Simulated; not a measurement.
# Screening length and gate capacitance of a 1T-SnS₂/1T-HfS₂ bilayer, estimated from its free monolayers

A two-sheet stack of SnS₂ and HfS₂ lies between two gate planes. A device designer wants to know how much gate charge a given voltage brings in, preferably without a new calculation for every pair of materials that might be stacked. This estimate uses the response of each free sheet to a field along its normal, and takes only the geometry from the stack.

## From Gauss's law to the capacitance

Let the gates carry charge densities +σ and −σ and be a distance d apart. Averaged over planes parallel to the gates, Gauss's law makes the displacement constant between them:

D = σ

The averaged field at height z is

E(z) = [D − P(z)]/ε₀

where P(z) is the induced polarisation. It is tied to the induced charge density by ρ(z) = −dP/dz and vanishes outside the electron cloud of a sheet. With F₀ = D/ε₀, the voltage is

V = ∫E dz = F₀d − (1/ε₀)∫P dz

Integration by parts, with P zero at both ends, turns the last integral into the dipole per area:

∫P dz = −∫z (dP/dz) dz = ∫zρ dz = p/A

A sheet therefore lowers the voltage by p/(ε₀A). For small fields p = αF₀, and the reduction is F₀ℓ, with

ℓ = α/(ε₀A)

For a uniform slab of thickness t and permittivity ε, the field inside is F₀/ε. The voltage saved is F₀t − F₀t/ε, so

ℓ = t(1 − 1/ε)

Splitting ℓ into t and ε requires a decision about where a layer ends; ℓ itself does not.

Outside a sheet P = 0, so the averaged field there is again F₀, and a neighbouring sheet feels the same field as if it were alone. The approximation enters here: each sheet in the stack is taken to respond as the free sheet does. The screening lengths then add, as for capacitors in series:

V = F₀(d − Σℓᵢ)

C/A = σ/V = ε₀/(d − Σℓᵢ)

Two unlike sheets may also have a built-in dipole. It shifts V by a constant and leaves the differential capacitance unchanged.

The equivalent oxide thickness (EOT) is that of an SiO₂ film with the same capacitance, C/A = 3.9 ε₀/EOT, which gives

EOT = 3.9 (d − Σℓᵢ)

## The numbers

| quantity | symbol | value | unit | origin |
| --- | --- | --- | --- | --- |
| dipole of a cell per unit field along the normal, free 1T-SnS₂ monolayer, atoms held, small fields | α_a | 0.3076 | e Å²/V | computed [1] |
| area of its cell | A_a | 11.64 | Å² | computed [1] |
| dipole of a cell per unit field along the normal, free 1T-HfS₂ monolayer, atoms held, small fields | α_b | 0.2952 | e Å²/V | computed [1] |
| area of its cell | A_b | 11.33 | Å² | computed [1] |
| distance between the outermost atomic planes of the stack | t | 8.842 | Å | computed [1] |
| area of the stack's cell | A_s | 11.47 | Å² | computed [1] |
| distance between the mid-planes of neighbouring sheets | d_12 | 5.908 | Å | computed [2] |
| gap of the stack along its band path | E_g | 1.170 | eV | computed [2] |
| distance from the outermost atoms to each gate's charge plane | g | 4 | Å | chosen condition |
| relative permittivity of SiO₂ in the definition of the equivalent oxide thickness | ε_ox | 3.9 | – | convention |

[1] Computed: unnamed code, plane-wave DFT, PBE-D3(BJ), built-in PAW; response to a field along the normal, atoms held.

[2] Computed: unnamed code, plane-wave DFT, PBE-D3(BJ), built-in PAW.

Constants: ε_0 = 8.8542×10⁻¹² F/m; e = 1.6022×10⁻¹⁹ C.

The vacuum permittivity in units suited to the dipoles is

ε̃₀ = (8.8542×10⁻¹² / 1.6022×10⁻¹⁹) × 10⁻¹⁰ = 0.005526 e/(V Å)

where the last factor converts from per metre to per ångström. The two sheets give

ℓ(SnS₂) = 0.3076 / (0.005526 × 11.64) = 4.782 Å

ℓ(HfS₂) = 0.2952 / (0.005526 × 11.33) = 4.715 Å

and the stack

ℓ = 4.782 + 4.715 = 9.497 Å

In the stack both sheets share one cell, which compresses SnS₂ and stretches HfS₂. If each cell keeps its polarisability instead of each sheet keeping its ℓ, the result is

ℓ′ = (0.3076 + 0.2952) / (0.005526 × 11.47) = 9.510 Å

The two strains have opposite signs and nearly cancel, so this choice matters little.

The distance between the gates and its vacuum equivalent are

d = 8.842 + 2 × 4 = 16.84 Å

d − ℓ = 16.84 − 9.497 = 7.343 Å

With 1 F/m² = 100 µF/cm², the capacitance and the oxide thickness follow:

C/A = 8.8542×10⁻¹² / (7.343×10⁻¹⁰) × 100 = 1.206 µF/cm²

EOT = 3.9 × 7.343 Å = 2.86 nm

## What the oxide thickness measures

The screening length exceeds the distance between the outermost atomic planes by 9.497 − 8.842 = 0.655 Å. A slab ending at those planes would need a negative permittivity. The slab is simply cut too thin: the electron clouds reach past the outer sulfur nuclei and polarise there as well.

As a result, the vacuum equivalent of the whole space is slightly less than the 8 Å of the two chosen gaps. The EOT is therefore set mainly by where the gates were placed. Moving each gate out by 1 Å would add about 0.8 nm to it, so it should not be read as a property of the bilayer alone.

## How far the sum can be trusted

The ripple of the field within the plane is negligible. For a triangular lattice with a spacing a of about 3.6 Å, it decays as exp(−Gz) with G = 4π/(√3 a), about 2 Å⁻¹. Across the gap of about 3 Å between facing sulfur planes, it falls to a few thousandths.

Contact between the electron clouds is the larger doubt. Each sheet is only about 2.9 Å thick from sulfur to sulfur, yet screens like a slab at least 4.7 Å thick, so the clouds must at least nearly meet in the gap. Two effects then compete. Charge can shift from one sheet to the other in the field, which raises ℓ; Pauli repulsion stiffens the overlapping tails, which lowers it. I expect the first to win slightly, but this is conjecture and no correction is applied. For closed-shell sheets held by van der Waals forces, I allow 2% in ℓ, or 0.2 Å. Since d is fixed, the same 0.2 Å is about 3% of d − ℓ, and hence of the capacitance.

These error bars are for a calculation of the whole stack at the same PBE-D3(BJ) level with the atoms held. In a real device at low frequency the ions also move, which can only increase ℓ and the capacitance. PBE's tendency to make electrons too polarisable errs the other way.

## Committed values

- Screening length of the stack, from the sum of the free sheets: **9.50 ± 0.2 Å**
- Screening length with the stack's cell area: **9.51 ± 0.2 Å**
- Capacitance per area, with each gate 4 Å from the outermost atoms: **1.21 ± 0.03 µF/cm²**, equivalent to an oxide thickness of **2.86 ± 0.08 nm**

## One test, passed with room to spare

| quantity | model | reference value | unit | model less reference |
| --- | --- | --- | --- | --- |
| screening length; reference: the whole stack in a field, dipole per area over ε₀ times the field | 9.497 | 9.582 (a) | Å | −0.085 (−0.9 %) |
| screening length with the stack's cell area | 9.510 | 9.582 (a) | Å | −0.072 (−0.8 %) |
| capacitance per area; reference: the same gates with the stack's own screening length | 1.206 | 1.220 (a) | µF/cm² | −0.014 (−1.1 %) |

(a) Full calculation, as in [1].

All the error bars held. The screening length is 0.085 Å too short, less than half the 0.2 Å allowed, so the bar was wider than this pair needed. The three lines amount to one test. The reference capacitance comes from the stack's own ℓ through the same series formula, with no gates in the calculation, so it checks ℓ and not the treatment of the gates. Its relative miss is slightly larger because ℓ exceeds d − ℓ.

Using the stack's cell area recovers only 0.013 Å of the miss. That step holds each cell's polarisability fixed, so it doesn't show how strain changes the polarisability itself. The remainder has the sign expected if charge shifts between the two layers, but this is still conjecture. The response runs also warned of a rough exchange-correlation potential where the density is thin, which is where the outer tails polarise. Part of a miss below 1% may therefore be numerical.

One earlier argument was wrong. I called the ripple of the field negligible because it decays across the 3 Å between sulfur planes, then argued that the electron clouds at least nearly meet in that gap. The full calculation shows that they overlap: midway between the two layers the averaged field is only about a quarter of the applied one. There is no empty gap in which the ripple could die out, and neither layer sits wholly outside the other's cloud, as the derivation assumed. The close sum shows that its net effect is small or offset by another, not that the argument was sound.

## Using the number in a design

For this stack and these gates, each volt brings in about 1.2 µC/cm² of gate charge. If the thickness of each stack and the gate positions are known, a designer can add up tabulated ℓ values and use d − Σℓ to rank insulating stacks, or to estimate the voltage needed for a given gate charge. A 10% tolerance on this capacitance allows an error of about 0.7 Å in d − ℓ, far more than the sum of free sheets costs here.

The gates can use up that tolerance by themselves. Misplacing one charge plane by about 0.7 Å is enough, and a real metal in contact with the stack would also exchange charge with it. For a steady gate voltage, the ionic response has to be added as well; in polar sheets such as these it may well exceed the miss.

The estimate applies only while the stack stays insulating. Its computed gap is 1.170 eV, and PBE gaps are usually too small. Once the gates fill a band, or the field draws the band edges of the two sheets together, mobile charge screens the field and a fixed ℓ no longer describes the stack. Within those limits, and if other pairs add as closely as this one, the sum is good enough to choose between stacks whose capacitances differ by several per cent, but an absolute capacitance needs a calculation or measurement that includes the real gates.

Wall times in the study that this comes from, which may hold more runs than are used here (PBE-D3(BJ), k-mesh 18×18×1, cutoff 420 eV), on shared hosts:

| run | formula | atoms | hardware | runs | wall time |
| --- | --- | --- | --- | --- | --- |
| SCF, bands and DOS | HfSnS4 | 6 | 4 threads of Intel Xeon at 2.50GHz (Skylake/Cascade Lake) | 1 | 41 s |
| SCF and bands | HfSnS4 | 6 | 4 threads of Intel Xeon at 2.50GHz (Skylake/Cascade Lake) | 10 | 42 to 50 s each |
| SCF, bands and DOS | SnS2 | 3 | 2 threads of AMD EPYC 9R45 (Zen 5) | 1 | 3.8 s |
| SCF and bands | SnS2 | 3 | 2 threads of AMD EPYC 9R45 (Zen 5) | 2 | 4.1 s each |
| SCF, bands and DOS | HfS2 | 3 | 2 threads of Intel Xeon Platinum 8488C (Sapphire Rapids) | 1 | 12 s |
| SCF and bands | HfS2 | 3 | 2 threads of Intel Xeon Platinum 8488C (Sapphire Rapids) | 2 | 12 to 13 s each |
